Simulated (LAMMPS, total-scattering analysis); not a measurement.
# Bridging oxygens and Qⁿ classes in the glass 60 SiO₂ – 40 NiO, counted from the composition

Nickel oxide added to silica breaks links between the SiO₄ tetrahedra. How many links survive matters to anyone concerned with the viscosity of a nickel-bearing slag or the stiffness of a glass, and the number can be estimated from the composition alone. The first attempt below contains an error, which is found and corrected further on. The corrected count is then compared with a simulated glass.

The glass is a model substance. Silica-rich melts with nickel oxide tend to separate into two liquids, so a homogeneous glass of this composition is hard to make. A small simulated cell, quenched fast, has no room or time to separate.

## Counting the added oxygens

| quantity | symbol | value | unit | origin |
| --- | --- | --- | --- | --- |
| atoms of Si in the cell | N_Si | 138 | – | from the composition of the simulated cell |
| atoms of O in the cell | N_O | 368 | – | from the composition of the simulated cell |
| share of free oxygens | f_0 | 2.2 | % | computed [1] |
| share of oxygens with three formers | f_3 | 0 | % | computed [1] |

[1] Computed: LAMMPS, classical molecular dynamics, Morse and Coulomb pair potential with partial charges (Pedone and co-workers, 2006).

The first two entries fix the composition. The last two come from the simulation and are needed only when the count is refined.

Every silicon is taken to have four oxygen neighbours, and nickel is treated as a modifier outside the network. The number of network formers is then

T = N_Si = 138

An oxygen bound to two silicons is bridging, and one bound to a single silicon is non-bridging. In pure silica there are two oxygens a silicon, and all of them bridge. The oxygens beyond that number came in with the nickel and are the non-bridging ones:

N_NBO = N_O − 2T = 368 − 2 × 138 = 92

NBO/T = 92/138 = 0.667

This would mean two non-bridging oxygens for every three tetrahedra.

## A check on a known structure

A metasilicate has three oxygens a silicon, one more than silica, so the same rule gives it one non-bridging oxygen a tetrahedron. But in a metasilicate chain each tetrahedron shares two corners with its neighbours and has two left over. The rule gives half the right number.

The fault lies in what an added oxygen does. It opens a bridge Si–O–Si and attaches itself to one of the two silicons, while the old bridging oxygen stays on the other. One bridge is lost and two non-bridging oxygens appear. The rule counted the newcomer and forgot the oxygen whose bridge it broke.

Counting both oxygens and bonds avoids the slip. The four corners of each tetrahedron give 4T silicon–oxygen bonds, so

N_BO + N_NBO = N_O

2N_BO + N_NBO = 4T

Twice the first equation less the second gives

N_NBO = 2N_O − 4T = 2 × 368 − 4 × 138 = 184

For three oxygens a silicon this formula gives two non-bridging oxygens a tetrahedron, as the chain requires.

## The corrected connectivity

The non-bridging share of the oxygens is

f_NBO = 184/368 = 50.0 %

so the other half can bridge. For each tetrahedron,

NBO/T = 184/138 = 1.33

n̄ = 4 − 1.33 = 2.67

where n̄ is the mean number of bridging corners.

The mean does not fix the spread over the classes Qⁿ, in which n counts the bridging corners of a tetrahedron. Two limiting assumptions are useful. If each corner bridges independently with probability p, then

p = n̄/4 = 2.67/4 = 0.667

(cut to three figures, since the unrounded value is two thirds). The binomial law, with four ways to choose the one broken corner, gives

Q³ (random) = 4p³(1 − p) = 4 × 0.667³ × (1 − 0.667) = 39.5 %

If instead the non-bridging oxygens avoid each other, only Q² and Q³ occur. With a share x in Q³, the mean is 3x + 2(1 − x) = 2 + x, hence

Q³ (two classes) = n̄ − 2 = 2.67 − 2 = 67.0 %

## Is the network rigid?

An atom with r bonds, r being two or more, carries r/2 bond-length and 2r − 3 angular constraints. That makes 7 for silicon and 2 for a bridging oxygen. A non-bridging oxygen has no angle within the network and carries only ½. The average over silicon and oxygen is

n_c = [7 × 138 + 2 × (368 − 184) + 184/2]/(138 + 368) = 2.82

The rigidity threshold is three, so the silicon–oxygen network taken alone comes out slightly floppy. The margin does not settle the matter for the glass. Letting the soft Si–O–Si angles go free would remove about 0.4 constraints an atom, while the nickel–oxygen bonds, left out here, would add some.

## The simulated glass

The reference is a melt-quench run in classical molecular dynamics with a fitted pair potential, not an electronic-structure calculation or a measurement. Two atoms count as bonded when they are closer than the first minimum of their pair distribution function.

Oxygens by number of formers bound, simulated glass (computed: LAMMPS, classical molecular dynamics, Morse and Coulomb pair potential with partial charges (Pedone and co-workers, 2006)):

| formers bound | share (%) |
| --- | --- |
| 0 | 2.20 |
| 1 | 45.7 |
| 2 | 52.2 |
| 3 or more | 0 |

Some oxygens have no silicon neighbour at all, a case the simple count excludes. With N₀, N₁, N₂ and N₃ oxygens bound to none, one, two and three silicons, the two balances become

N₀ + N₁ + N₂ + N₃ = N_O

N₁ + 2N₂ + 3N₃ = 4T

and twice the first less the second gives

N₁ + 2N₀ − N₃ = 2N_O − 4T

As shares of all oxygens,

f₁′ = f_NBO − 2f₀ + f₃ = 50.0 − 2 × 2.2 + 0 = 45.6 %

Qⁿ classes over all tetrahedra, simulated glass (computed: LAMMPS, classical molecular dynamics, Morse and Coulomb pair potential with partial charges (Pedone and co-workers, 2006)):

| n | share (%) |
| --- | --- |
| 0 | 0 |
| 1 | 8.00 |
| 2 | 26.1 |
| 3 | 45.7 |
| 4 | 20.3 |

| quantity | this estimate | held against | unit | estimate less reference |
| --- | --- | --- | --- | --- |
| share of non-bridging oxygens | 50.0 | 45.7 (a) | % | +4.3 |
| the same with free oxygens and triclusters counted | 45.6 | 45.7 (a) | % | −0.10 |
| mean number of bridges | 2.67 | 2.79 (a) | – | −0.12 |
| share of Q3, random model | 39.5 | 45.7 (a) | % | −6.20 |
| share of Q3, two-class model | 67.0 | 45.7 (a) | % | +21.3 |

(a) Full calculation, as in [1].

From composition alone, the non-bridging share is 4.3 points too high. The free oxygens account for this: once they are counted, the estimate agrees with the simulation within rounding. That agreement is not an independent prediction, because f₀ was taken from the same run. What it does test is the assumption of four bonds a silicon, and in the simulated glass every silicon does have four oxygen neighbours.

The mean number of bridges is too low for the same reason. The correction removes 4.4 % of the oxygens from the non-bridging class; at about 2.7 oxygens a silicon, this is 0.12 bridges a tetrahedron, the whole difference.

For the classes, the random model is much the nearer. Its Q³ share is 6.2 points low, but with 138 tetrahedra the chance scatter of such a share is about four points, and the higher simulated mean accounts for rather less than two more. The remainder is no evidence against random placement. The two-class model fails clearly: it allows no Q¹ or Q⁴, which the simulation contains, and the higher mean would push its Q³ share up by a further 12 points.

A fast quench freezes in the disorder of a hot melt, so slower cooling could narrow the spread. The strong field of the small, doubly charged nickel ion works the other way, favouring Q² and Q⁴ at the expense of Q³. A measurement to weigh the two is difficult, because paramagnetic nickel disturbs the silicon NMR signal normally used to count the classes.

The simulation therefore bears out the bond counting and a broad, nearly random spread of classes, with a network slightly more connected than the composition alone suggests.

## What limits the accuracy

The atom numbers are exact for this cell. The limiting input is the share of free oxygens, which composition cannot supply. Each percentage point of f₀ lowers the non-bridging share by two points and raises n̄ by about 0.05. Here f₀ rests on only about eight oxygens, so chance alone makes it uncertain by nearly one point, and the non-bridging share by one to two. Its dependence on the fitted potential and the quench rate comes on top of that.

The assumed coordination matters too. If silicon had c neighbours on average, 4T would become cT, and an increase of 0.1 in c would lower the non-bridging share by about four points. The count should therefore not be carried over unchanged to strongly compressed glasses, where silicon takes up five or six neighbours.

Measured cost of a run of the study that this comes from (LAMMPS, dynamics of 30132 steps in all, Si3Ni2O8, 598 atoms): 70 s on 1 thread of Arm Neoverse V2, shared host.
